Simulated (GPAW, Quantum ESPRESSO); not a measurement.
# Zn (Zinc, P6_3/mmc): the Zn K absorption edge, part 2 of 4

Aim: the Zn K edge of Zn (Zinc, P6_3/mmc) by two routes, a Lanczos recursion (XSpectra) and a sum over empty bands (GPAW), to see which features are robust.

Quantum ESPRESSO 7.5 and GPAW 26.7.0; core-hole supercells, plane-wave PAW PBE.

So far. Step 2 (The field without a hole (Quantum ESPRESSO)): The mesh shows no gap, so the system is treated as a metal and the core electron is put at the Fermi level (neutral cell). Step 3 (Spectrum without a core hole, Zn atom 1 (Quantum …): Main maxima below 30 eV (height): 10.8 eV (1.43), 15.8 eV (1.13), 17.8 eV (1.27) and 22.2 eV (1.07). A K edge sees empty p states on the absorber.

The database entry behind the starting cell differs from later determinations by our own check (about 0.3 % long), so it need not match the best structure at ambient conditions.

## (5) The atom with a core hole (Quantum ESPRESSO)

Level of this step: all-electron atom with a core hole and its PAW potential, PBE, scalar-relativistic (Quantum ESPRESSO).

The final state has one core electron fewer, so a PAW data set is made for an atom with that hole.

Input file Zn.pbe-dn-kjpaw-1sch.ld1.in:

```
&input
   title='Zn', zed=30., rel=1, iswitch=3, dft='PBE',
   config='1s1 2s2 2p6 3s2 3p6 4s2 4p1 3d10'
/
&inputp
   file_pseudopw='Zn.pbe-dn-kjpaw-1sch.UPF', author='',
   lpaw=.true.,
   pseudotype=3,
   lloc=-1,
   rcloc=1.9,
   which_augfun='PSQ',
   rmatch_augfun_nc=.true.,
   nlcc=.true.,
   new_core_ps=.true.,
   rcore=1.0,
   tm=.true.,
   zval=13,
   lgipaw_reconstruction=.true., use_paw_as_gipaw=.true.
/
6
4S  1  0  2.00  0.00  1.08  2.20  0.0
4S  1  0  0.00  6.10  1.08  2.20  0.0
4P  2  1  1.00  0.00  1.08  2.20  0.0
4P  2  1  0.00  6.30  1.08  2.20  0.0
3D  3  2  10.00  0.00  1.08  1.70  0.0
3D  3  2  0.00  -0.80  1.08  1.70  0.0
```

Command:

```console
> ld1.x < Zn.pbe-dn-kjpaw-1sch.ld1.in > Zn.pbe-dn-kjpaw-1sch.ld1.out
```

The program printed:

```text
     [... banner and references ...]
PAW data will be used for GIPAW calculation
     --------------------------- All-electron run ----------------------------

     Zn
     scalar relativistic calculation

     atomic number is 30.00
     dft =PBE   lsd =0 sic =0 latt =0  beta=0.20 tr2=1.0E-14
     Exchange-correlation= PBE
                           (   1   4   3   4   0   0   0)
     mesh =1201 r(mesh) =  99.36527 a.u. xmin = -7.00 dx = 0.01250
     1 Ry =  13.60569312 eV, c = 137.03599908

     n l     nl                  e(Ry)          e(Ha)          e(eV)
     1 0     1S 1( 1.00)      -725.9322      -362.9661     -9876.8112
     2 0     2S 1( 2.00)       -90.7856       -45.3928     -1235.2011
     2 1     2P 1( 6.00)       -80.5606       -40.2803     -1096.0828
[...]
3 2     3D 1(10.00)        -1.4367        -0.7184       -19.5474

     final scf error:  3.3E-15 reached in  24 iterations

     Etot =   -2879.255214 Ry,   -1439.627607 Ha,  -39174.262870 eV

     Ekin =    2917.422695 Ry,    1458.711348 Ha,   39693.557899 eV
     Encl =   -7116.929438 Ry,   -3558.464719 Ha,  -96830.757914 eV
     Eh   =    1445.886972 Ry,     722.943486 Ha,   19672.294438 eV
     Exc  =    -125.635444 Ry,     -62.817722 Ha,   -1709.357292 eV

     normalization and overlap integrals

     s(1S/1S) =  1.000000  <r> =   0.0498  <r2> =    0.0033  r(max) =   0.0325
     s(1S/2S) = -0.004489
     s(1S/3S) = -0.001676
     s(1S/4S) = -0.000436
     s(2S/2S) =  1.000000  <r> =   0.2207  <r2> =    0.0575  r(max) =   0.1848
[...]
s(2P/2P) =  1.000000  <r> =   0.1913  <r2> =    0.0448  r(max) =   0.1475
     s(2P/3P) = -0.000806
     s(2P/4P) = -0.000140
     s(3S/3S) =  1.000000  <r> =   0.6600  <r2> =    0.5030  r(max) =   0.5691
[...]
Encl =   -7116.929438 Ry,   -3558.464719 Ha,  -96830.757914 eV
     Eh   =    1445.886972 Ry,     722.943486 Ha,   19672.294438 eV
     Exc  =    -125.635444 Ry,     -62.817722 Ha,   -1709.357292 eV

     normalization and overlap integrals

[...]
s(2S/4S) = -0.000253
     s(2P/2P) =  1.000000  <r> =   0.1913  <r2> =    0.0448  r(max) =   0.1475
     s(2P/3P) = -0.000806
     s(2P/4P) = -0.000140
     s(3S/3S) =  1.000000  <r> =   0.6600  <r2> =    0.5030  r(max) =   0.5691
     s(3S/4S) = -0.000149
     s(3P/3P) =  1.000000  <r> =   0.6807  <r2> =    0.5466  r(max) =   0.5691
     s(3P/4P) = -0.000088
     s(4S/4S) =  1.000000  <r> =   2.3737  <r2> =    6.5601  r(max) =   1.9132
     s(4P/4P) =  1.000000  <r> =   3.4137  <r2> =   14.1146  r(max) =   2.5505
     s(3D/3D) =  1.000000  <r> =   0.8069  <r2> =    0.8543  r(max) =   0.5346

     ------------------------ End of All-electron run ------------------------

     ---------------------- Testing the pseudopotential ----------------------

     Zn
     scalar relativistic calculation

     atomic number is 30.00   valence charge is 13.00
     dft = SLA  PW   PBX  PBC   lsd =0 sic =0 latt =0  beta=0.20 tr2=1.0E-14
     mesh =1201 r(mesh) =  99.36527 xmin = -7.00 dx = 0.01250

     n l     nl             e AE (Ry)        e PS (Ry)    De AE-PS (Ry)
     1 0     4S   1( 2.00)       -0.64329       -0.64329        0.00000
     2 1     4P   1( 1.00)       -0.19259       -0.19259        0.00000
     3 2     3D   1(10.00)       -1.43671       -1.43671        0.00000

     eps = 1.5E-18  iter =  4

     Etot =   -2879.255214 Ry,   -1439.627607 Ha,  -39174.262870 eV
     Etotps =  -252.820603 Ry,    -126.410302 Ha,   -3439.799540 eV

     Ekin =     270.130774 Ry,     135.065387 Ha,    3675.316414 eV
     Encl =    -543.072709 Ry,    -271.536354 Ha,   -7388.880621 eV
     Ehrt =     145.756771 Ry,      72.878385 Ha,    1983.121891 eV
     Ecxc =    -125.635439 Ry,     -62.817719 Ha,   -1709.357225 eV
     (Ecc =     -19.782576 Ry,      -9.891288 Ha,    -269.155657 eV)

     ---------------------- End of pseudopotential test ----------------------
```

The job ended after 0.7 s (1 MPI rank of Arm Neoverse V2, shared host; peak memory 0.12 GiB).

Removing the core electron and adding it to the valence shell costs the free atom 9695.0 eV.

## (6) Supercell with XCH, Zn atom 1 (Quantum ESPRESSO)

The holes are 5.6 Å apart. The excited electron is kept in the cell, where it fills the lowest empty states and screens the hole.

Input file scf.in:

```
&control
   calculation='scf', prefix='x', pseudo_dir='../pp', outdir='tmp', tprnfor=.true.
/
&system
   ibrav=0, nat=14, ntyp=2, nbnd=105
   ecutwfc=62, ecutrho=400
   occupations='smearing', smearing='mv', degauss=0.015
/
&electrons
   conv_thr=1.4e-07, electron_maxstep=120
   mixing_beta=0.5
/
ATOMIC_SPECIES
Zn0 1.0 Zn.pbe-dn-kjpaw-1sch.UPF
Zn 1.0 Zn.pbe-dn-kjpaw.UPF
CELL_PARAMETERS angstrom
  2.67000000 0.00000000 -4.96600000
  -4.00500000 -2.31228783 -4.96600000
  1.33500000 6.93686348 0.00000000
ATOMIC_POSITIONS crystal
Zn0  0.76190476 0.48809524 0.94047619
Zn   0.33333333 0.91666667 0.08333333
Zn   0.90476190 0.34523810 0.22619048
Zn   0.04761905 0.20238095 0.51190476
Zn   0.47619048 0.77380952 0.36904762
Zn   0.19047619 0.05952381 0.79761905
Zn   0.61904762 0.63095238 0.65476190
Zn   0.80952381 0.94047619 0.20238095
Zn   0.38095238 0.36904762 0.34523810
Zn   0.95238095 0.79761905 0.48809524
Zn   0.09523810 0.65476190 0.77380952
Zn   0.52380952 0.22619048 0.63095238
Zn   0.23809524 0.51190476 0.05952381
Zn   0.66666667 0.08333333 0.91666667
K_POINTS automatic
5 5 4 0 0 0
```

Command:

```console
> OMP_NUM_THREADS=1 mpirun --oversubscribe --bind-to none -np 4 pw.x -nk 4 -in scf.in > scf.out
```

The program printed:

```text
     [... banner and references ...]
[banner, memory and clock lines left out]
G-vector sticks info

     bravais-lattice index     =            0
     lattice parameter (alat)  =      10.6548  a.u.
     unit-cell volume          =    1448.2866 (a.u.)^3
     number of atoms/cell      =           14
     number of atomic types    =            2
     number of electrons       =       169.00
     number of Kohn-Sham states=          105
     kinetic-energy cutoff     =      62.0000  Ry
     charge density cutoff     =     400.0000  Ry
     scf convergence threshold =      1.4E-07
     mixing beta               =       0.5000
     number of iterations used =            8  plain     mixing
     Exchange-correlation= SLA  PW   PBX  PBC
                           (   1   4   3   4   0   0   0)

     celldm(1)=  10.654781  celldm(2)=   0.000000  celldm(3)=   0.000000
     celldm(4)=   0.000000  celldm(5)=   0.000000  celldm(6)=   0.000000

     crystal axes: (cart. coord. in units of alat)
               a(1) = (   0.473550   0.000000  -0.880767 )
               a(2) = (  -0.710325  -0.410106  -0.880767 )
               a(3) = (   0.236775   1.230318   0.000000 )

     reciprocal axes: (cart. coord. in units 2 pi/alat)
               b(1) = (  0.905019 -0.174171 -0.648785 )
               b(2) = ( -0.905019  0.174171 -0.486589 )
               b(3) = ( -0.301673  0.870855 -0.162196 )

     PseudoPot. #1 for Zn:     Pseudo is Projector augmented-wave + core cor, Zval = 13.0

     PseudoPot. #2 for Zn:     Pseudo is Projector augmented-wave + core cor, Zval = 12.0

     atomic species   valence    mass     pseudopotential
[...]
iteration #  9     ecut=    62.00 Ry     beta= 0.50
     Davidson diagonalization with overlap
     ethr =  2.84E-10,  avg # of iterations =  4.4

     End of self-consistent calculation

          k = 0.0000 0.0000-0.0000 ( 11941 PWs)   bands (ev):

    -4.3644  -4.3341  -4.3331  -4.3302  -4.3300   0.5242   2.5681   2.9034
     2.9978   3.0086   3.0282   3.0415   3.0514   3.0659   3.0707   3.0812
     3.1044   3.1599   3.1690   3.2039   3.2153   3.2303   3.2313   3.2515
[...]
14.0048  14.2654  14.3107  14.8560  14.9234  15.3327  15.5631  15.6627
    15.7548  17.0821  17.2718  17.8218  17.8809  18.0213  18.0678  18.1466
    18.2052

     [... bands of 50 further k-points ...]

     the Fermi energy is    11.2215 ev

!    total energy              =   -3421.42352817 Ry
     total all-electron energy =    -49577.019369 Ry
     estimated scf accuracy    <       0.00000006 Ry
     smearing contrib. (-TS)   =      -0.00103113 Ry
     internal energy E=F+TS    =   -3421.42249704 Ry

     The total energy is F=E-TS. E is the sum of the following terms:
     one-electron contribution =    -844.25841001 Ry
     hartree contribution      =     654.78131766 Ry
     xc contribution           =    -663.10167090 Ry
     ewald contribution        =   -1251.96724702 Ry
     one-center paw contrib.   =   -1316.87648677 Ry

     convergence has been achieved in   9 iterations

     Forces acting on atoms (cartesian axes, Ry/au):

     atom    1 type  1   force =    -0.00035130    0.00005197    0.00006623
     atom    2 type  2   force =    -0.00661558   -0.00205752   -0.00011397
     atom    3 type  2   force =     0.00208999    0.00557653    0.00002811
[...]
atom   13 type  2   force =    -0.00006922    0.00221959   -0.00003446
     atom   14 type  2   force =     0.00142113    0.00096301    0.00411590

     Total force =     0.018003     Total SCF correction =     0.000509

     XML data file, charge density, pseudopotentials, collected wavefunctions
```

Wall time 8.3 min (4 MPI ranks); peak memory 0.59 GiB; 33 min of CPU time.

Energy with the hole: -674529.711 eV, cores included.

## (7) Spectrum with XCH, Zn atom 1 (Quantum ESPRESSO)

The Lanczos recursion gives the spectrum without computing empty bands; each polarisation needs a run of its own on the full k mesh. xe0 is set between filled and empty states, and states below it are cut, here at the Fermi level, which holds the excited electron. The file of filecore holds the core orbital, taken from the hole-free data set.

Input file xspectra.in:

```
&input_xspectra
   calculation='xanes_dipole', edge='K'
   prefix='x', outdir='tmp', xiabs=1, xe0=11.2215
   xonly_plot=.false., x_save_file='xanes.sav'
   xniter=3000, xcheck_conv=20, xerror=0.005
   xcoordcrys=.false., xepsilon(1)=1, xepsilon(2)=0, xepsilon(3)=0
/
&plot
   xnepoint=199, xemin=-10, xemax=45, terminator=.true., cut_occ_states=.true.
   xgamma=0.83
/
&pseudos
   filecore='../Zn.wfc'
/
&cut_occ
   cut_desmooth=0.1, cut_stepl=0.05, cut_stepu=0.05, cut_ierror=1e-5
/
5 5 4 0 0 0
```

xspectra_1.in, as its differences from xspectra.in of step 7:

```diff
@@ -5,3 +5,3 @@
    xniter=3000, xcheck_conv=20, xerror=0.005
-   xcoordcrys=.false., xepsilon(1)=1, xepsilon(2)=0, xepsilon(3)=0
+   xcoordcrys=.false., xepsilon(1)=0, xepsilon(2)=1, xepsilon(3)=0
 /
```

xspectra_2.in, as its differences from xspectra_1.in of step 7:

```diff
@@ -5,3 +5,3 @@
    xniter=3000, xcheck_conv=20, xerror=0.005
-   xcoordcrys=.false., xepsilon(1)=0, xepsilon(2)=1, xepsilon(3)=0
+   xcoordcrys=.false., xepsilon(1)=0, xepsilon(2)=0, xepsilon(3)=1
 /
```

Command:

```console
> OMP_NUM_THREADS=1 mpirun --oversubscribe --bind-to none -np 4 xspectra.x -nk 4 -in xspectra.in > xspectra.out
```

The program printed:

```text
     [... banner and references ...]
Reading input_file

     calculation: xanes_dipole

     xepsilon  [cartesian coordinates]:   1.000000   0.000000   0.000000

     xonly_plot: FALSE
        => complete calculation: Lanczos + spectrum plot

     filecore (core-wavefunction file): ../Zn.wfc

     main plot parameters:
        cut_occ_states: TRUE
        gamma_mode:  constant
        -> using xgamma [eV]:  0.83
        xemin [eV]: -10.00
        xemax [eV]:  45.00
        xnepoint:  199
        xe0 [eV]:  11.221500 (energy zero read in input file)

     WARNING: variable ef_r is obsolete

                      Reading SCF save directory: x.save

     tmp/x.save/

     Exchange-correlation= PBE
                           (   1   4   3   4   0   0   0)

     G-vector sticks info

                           Getting the Fermi energy

     From SCF save directory:
        ehomo [eV]:   11.5826 (highest occupied level)
        elumo [eV]:   11.6088 (lowest occupied level)
        ef    [eV]:   11.5826

     -> ef (in eV) will be written in x_save_file

                           Energy zero of the spectrum

     -> ef will NOT be used as energy zero of the spectrum
       (because xe0 read in input file)

     G-vector sticks info

     bravais-lattice index     =            0
     lattice parameter (alat)  =      10.6548  a.u.
     unit-cell volume          =    1448.2866 (a.u.)^3
     number of atoms/cell      =           14
     number of atomic types    =            2
     number of electrons       =       169.00
     number of Kohn-Sham states=          105
     kinetic-energy cutoff     =      62.0000  Ry
     charge density cutoff     =     400.0000  Ry
     Exchange-correlation= PBE
                           (   1   4   3   4   0   0   0)

     celldm(1)=  10.654781  celldm(2)=   0.000000  celldm(3)=   0.000000
     celldm(4)=   0.000000  celldm(5)=   0.000000  celldm(6)=   0.000000

     crystal axes: (cart. coord. in units of alat)
               a(1) = (   0.473550   0.000000  -0.880767 )
               a(2) = (  -0.710325  -0.410106  -0.880767 )
               a(3) = (   0.236775   1.230318   0.000000 )

     reciprocal axes: (cart. coord. in units 2 pi/alat)
               b(1) = (  0.905019 -0.174171 -0.648785 )
               b(2) = ( -0.905019  0.174171 -0.486589 )
               b(3) = ( -0.301673  0.870855 -0.162196 )

     PseudoPot. #1 for Zn:     Pseudo is Projector augmented-wave + core cor, Zval = 13.0

     PseudoPot. #2 for Zn:     Pseudo is Projector augmented-wave + core cor, Zval = 12.0

     atomic species   valence    mass     pseudopotential
     Zn0              13.00     1.00000     Zn( 1.00)
     Zn               12.00     1.00000     Zn( 1.00)

     No symmetry found

   Cartesian axes

     site n.     atom                  positions (alat units)
         1        Zn0    tau(   1) = (   0.2367749   0.9569143  -1.1009588  )
         2        Zn     tau(   2) = (  -0.4735498  -0.2734041  -1.1009588  )
         3        Zn     tau(   3) = (   0.2367749   0.1367020  -1.1009588  )
         4        Zn     tau(   4) = (   0.0000000   0.5468082  -0.2201918  )
         5        Zn     tau(   5) = (  -0.2367749   0.1367020  -1.1009588  )
         6        Zn     tau(   6) = (   0.2367749   0.9569143  -0.2201918  )
[...]
12        Zn     tau(  12) = (   0.2367749   0.6835102  -0.6605753  )
        13        Zn     tau(  13) = (  -0.2367749  -0.1367020  -0.6605753  )
        14        Zn     tau(  14) = (   0.4735498   1.0936163  -0.6605753  )

     number of k points=   100  Marzari-Vanderbilt smearing, width (Ry)=  0.0150

     Number of k-points >= 100: set verbosity='high' to print them.

     Dense  grid:   195605 G-vectors     FFT dimensions: (  72,  81,  90)

     Smooth grid:    95577 G-vectors     FFT dimensions: (  54,  72,  72)

     The potential is recalculated from file :
     tmp/x.save/charge-density

     Starting wfcs are  126 atomic wfcs
     Checking if some PAW data can be deallocated...

               Reading core wavefunction file for the absorbing atom

     ../Zn.wfc successfully read

                              Attributing the PAW radii
                     for the absorbing atom [units: Bohr radius]

        PAW proj 1: r_paw(l= 0)= 3.30  (1.5*r_cut)
        PAW proj 2: r_paw(l= 0)= 3.30  (1.5*r_cut)
        PAW proj 3: r_paw(l= 1)= 3.30  (1.5*r_cut)
        PAW proj 4: r_paw(l= 1)= 3.30  (1.5*r_cut)
        PAW proj 5: r_paw(l= 2)= 2.55  (1.5*r_cut)
        PAW proj 6: r_paw(l= 2)= 2.55  (1.5*r_cut)

        NB: The calculation will not necessary use all these r_paw values.
            - For a edge in the electric-dipole approximation,
              only the r_paw(l=1) values are used.
            - For a K edge in the electric-quadrupole approximation,
              only the r_paw(l=2) values are used.

            - For a L2 or L3 edge in the electric-quadrupole approximation,

              all projectors (s, p and d) are used.

                          Starting XANES calculation
                     in the electric dipole approximation

     Method of calculation based on the Lanczos recursion algorithm
        - STEP 1: Construction of a kpoint-dependent Lanczos basis,
          in which the Hamiltonian is tridiagonal (each 'iter'
          corresponds to the calculation of one more Lanczos vector)
        - STEP 2: Calculation of the cross-section as a continued fraction
          averaged over the k-points.

     ... Begin STEP 1 ...

        Radial transition matrix element(s) used in the calculation of the
        initial vector of the Lanczos basis (|tilde{phi}_abs> normalized)
        | For PAW proj. (l=1) #1: radial matrix element =   0.003291595
        | For PAW proj. (l=1) #2: radial matrix element =   0.006463622

NB: the    25 k-point are not all listed below because npool=  4
        |-------------------------------------------------------------
        ! k-point #     1:  ( 0.0000,  0.0000, -0.0000),  0.0200,   1
        |-------------------------------------------------------------
 okvan= T
        |   Norm of the initial Lanczos vector: 0.48234703E-02
        |   Estimated error at iter     20:   1.02366907
        |   Estimated error at iter     40:   0.28916674
        |   Estimated error at iter     60:   0.16776610
        |   Estimated error at iter     80:   0.13597503
        |   Estimated error at iter    100:   0.04805574
[...]
!   => CONVERGED at iter    340 with error=  0.00098908
        |-------------------------------------------------------------
        ! k-point #     2:  (-0.0754,  0.2177, -0.0405),  0.0200,   1
        |-------------------------------------------------------------
 okvan= T
        |   Norm of the initial Lanczos vector: 0.48234691E-02
[...]
!   => CONVERGED at iter    320 with error=  0.00389318
        |-------------------------------------------------------------
     [... 22 further k-points ...]
        ! k-point #    25:  ( 0.0000,  0.0000, -0.2271),  0.0200,   1
        |-------------------------------------------------------------
 okvan= T
        |   Norm of the initial Lanczos vector: 0.48234666E-02
[...]
|   Estimated error at iter    220:   0.01268432
        |   Estimated error at iter    240:   0.00960965
        |   Estimated error at iter    260:   0.00897625
        !   => CONVERGED at iter    280 with error=  0.00455458

     Results of STEP 1 successfully written in x_save_file
     x_save_file name:
     ->  xanes.sav
     x_save_file version:  2

     ... End STEP 1 ...

     ... Begin STEP 2 ...

     The spectrum is calculated using the following parameters:
        xe0 [eV]:   11.2215
        the occupied states are elimintate from the spectrum
        xemin [eV]: -10.00
        xemax [eV]:  45.00
        xnepoint:  199
        constant broadening parameter [eV]:    0.830
        Core level energy [eV]:  -9659.
         (from electron binding energy of neutral atoms in X-ray data booklet)

     Cross-section successfully written in xanes.dat

     ... End STEP 2 ...

                                END JOB XSpectra
```

The job ended after 7 min (4 MPI ranks; peak memory 0.24 GiB; 28 min of CPU time).

The Zn K spectrum, Zn atom 1, excited-electron core hole (neutral cell) (energy from the energy zero of the input (xe0, at the border of filled and empty states); intensity scaled to a mean of 1 over the first 20 eV; the points at xe0, where the cut of filled states can leave a spike, are interpolated; polarised curves are means over the symmetry-equivalent atoms):

```tsv
E (eV)	isotropic	ε ⊥ c	ε ∥ c
-2.0	0.10	0.09	0.12
-1.4	0.13	0.12	0.16
-0.8	0.19	0.17	0.23
-0.2	0.30	0.27	0.38
0.4	0.44	0.38	0.55
1.0	0.55	0.49	0.67
1.6	0.65	0.58	0.78
2.2	0.74	0.66	0.90
2.8	0.82	0.74	0.98
3.4	0.86	0.80	0.99
4.0	0.85	0.80	0.95
4.6	0.87	0.83	0.96
5.2	0.94	0.90	1.02
5.8	1.04	1.00	1.12
6.4	1.11	1.05	1.23
7.0	1.14	1.08	1.26
7.6	1.18	1.14	1.26
8.2	1.25	1.22	1.31
8.8	1.34	1.29	1.43
9.4	1.40	1.36	1.48
10.0	1.35	1.34	1.37
10.6	1.26	1.28	1.22
11.2	1.15	1.20	1.05
11.8	1.06	1.13	0.92
12.4	1.00	1.07	0.85
13.0	0.97	1.04	0.83
13.6	0.98	1.04	0.84
14.2	0.99	1.07	0.83
14.8	0.98	1.07	0.82
15.4	0.97	1.03	0.84
16.0	0.98	1.03	0.88
16.6	1.01	1.06	0.91
17.2	1.06	1.12	0.93
17.8	1.07	1.14	0.92
18.4	1.05	1.11	0.92
19.0	1.00	1.04	0.91
19.6	0.91	0.94	0.86
20.2	0.85	0.85	0.85
20.8	0.83	0.81	0.87
21.4	0.85	0.83	0.89
22.0	0.87	0.84	0.93
22.6	0.89	0.86	0.95
23.2	0.88	0.86	0.94
23.8	0.88	0.85	0.93
24.4	0.89	0.86	0.93
25.0	0.91	0.88	0.96
25.6	0.92	0.89	0.98
26.2	0.93	0.91	0.97
26.8	0.94	0.92	0.97
27.4	0.96	0.94	1.00
28.0	0.99	0.96	1.06
28.6	1.02	0.97	1.11
29.2	1.03	0.98	1.12
29.8	1.03	0.99	1.12
30.4	1.06	1.02	1.14
31.0	1.10	1.05	1.19
31.6	1.13	1.07	1.26
```

Main maxima below 30 eV (height): 9.4 eV (1.40), 14.4 eV (0.99) and 17.5 eV (1.07). 

The total-energy difference is 9696.31 eV. One term is added: -30.96 eV, since the hole is spin-paired here and a spin-polarised one costs that much less in the free atom (computed apart). The photon energy is then 9665.35 eV. The tabulated edge of the element is 9659 eV. The functional leaves an error of a few eV in such absolute values.

(Continued in part 3 of 4.)

[Banner, clock and machine lines of the logs are left out without a mark of their own.]

[Logs are printed without paths, hosts, clocks, repeated set-up lines and the standing remarks that a program may print on its own settings, such as how far it seeks lower states.]

[Hosts, paths, dates, database ids (printed as entryN), source tags and the programs' standing remarks are cut or masked in the printed files.]

[Lists of maxima count a maximum above −3 eV only where it reaches 4 % of the highest in the window and stands out from its surroundings by 2 % of it (1.5 % where it reaches 55 %); shoulders and weaker maxima are passed over, and of the rest the first, up to two pre-edge ones and the few strongest are named.]
